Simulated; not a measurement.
## Te2Mo monolayer (2H): vibrational entropy S against temperature, fitted and tested on a withheld row

System: Te2Mo monolayer (2H), 1 Mo and 2 Te in the cell. Cell as run: a = 3.491, b = 3.491, c = 31.000 Å, angles 90.0, 90.0, 120.0°, 3 atoms. From the study “Lattice dynamics of Te2Mo monolayer (2H)”.

Method: DFT PBEsol, scalar-relativistic, plane waves, PAW. Settings shared by all rows: cutoff 420 eV, 12×12×1 k-mesh, 6×6×1 q-mesh, fixed occupations. Values taken over the cell's volume include its vacuum. The program's warnings: phonon interpolation lacks quadrupole term and symmetry narrowed by fft grid. Without the field, the optical modes at Γ span 118 to 295 cm⁻¹. In a sheet or slab the interpolated bending branch near Γ is rough, since the rotational sum rule isn't imposed. Spin-orbit coupling is left out, which can matter for the heavy elements here. The starting cell was built on a prototype and not taken from a measurement. These are harmonic frequencies at zero temperature: anharmonic shifts, linewidths and thermal expansion are left out.

Harmonic thermodynamic functions per atom, from the density of states. Interpolated from a 6×6×1 q mesh.

The table, with one value held back:

```tsv
temperature (K)	vibrational entropy S (J/mol-atom/K)
0	0.00
100	12.98
200	26.50
300	35.77
400	42.64
500	48.06
600	52.52
700	56.32
800	59.61
900	62.53
1000	?
```

Choose a law, fit it, and give the withheld vibrational entropy S (temperature = 1000 K).

**Law.** At high temperature the harmonic entropy is S = 3R [ln(T/θ₀) + 1] + b/T², with kθ₀ the geometric mean of ħω, so S − 3R ln T is a straight line in 1/T² (3R = 24.943 J/(mol K), T in K). Only rows from 300 K up are used. In symbols, S − 3R ln T = c0 + c1 (10⁴/T²), with vibrational entropy S in J/mol-atom/K.

**Fit.** Least squares on 7 rows: the means are 0.0413953 for 10⁴/T² and -106.952 for S − 3R ln T; the sums about the means are Sxx = 0.00744136 and Sxy = 0.0485862. So c1 = Sxy/Sxx = 6.5292 and c0 = -106.952 − c1 × 0.0413953 = -107.222.

```tsv
temperature (K)	10⁴/T²	S − 3R ln T	computed	fit	computed − fit
300	0.11111	-106.5017	35.77	35.775	-0.005
400	0.0625	-106.8075	42.64	42.634	0.006
500	0.04	-106.9535	48.06	48.053	0.007
600	0.027778	-107.0412	52.52	52.521	-0.001
700	0.020408	-107.0862	56.32	56.317	0.003
800	0.015625	-107.1269	59.61	59.617	-0.007
900	0.012346	-107.1449	62.53	62.533	-0.003
```

The intercept is 3R (1 − ln θ₀), so θ₀ = exp(1 − c0/3R) = 200 K, or 139 cm⁻¹.

**Prediction.** At temperature = 1000 K, 10⁴/T² = 0.01, the fit gives S − 3R ln T = -107.1567, so the law predicts 65.146 J/mol-atom/K. The computed value is 65.14 J/mol-atom/K, within one unit of its last digit of the prediction. The row lies beyond the fitted rows, so this is an extrapolation.

Run time: 7.9 min on 8 threads of Arm Neoverse V2, shared host (DFPT phonons, PBEsol, Te2Mo, 3 atoms, k-mesh 12×12×1, cutoff 420 eV, q-mesh 6×6×1).

[Logs are printed without paths, hosts, clocks, repeated set-up lines and the standing remarks that a program may print on its own settings, such as how far it seeks lower states.]

[Hosts, paths, dates, database ids (printed as entryN), source tags and the programs' standing remarks are cut or masked in the printed files.]
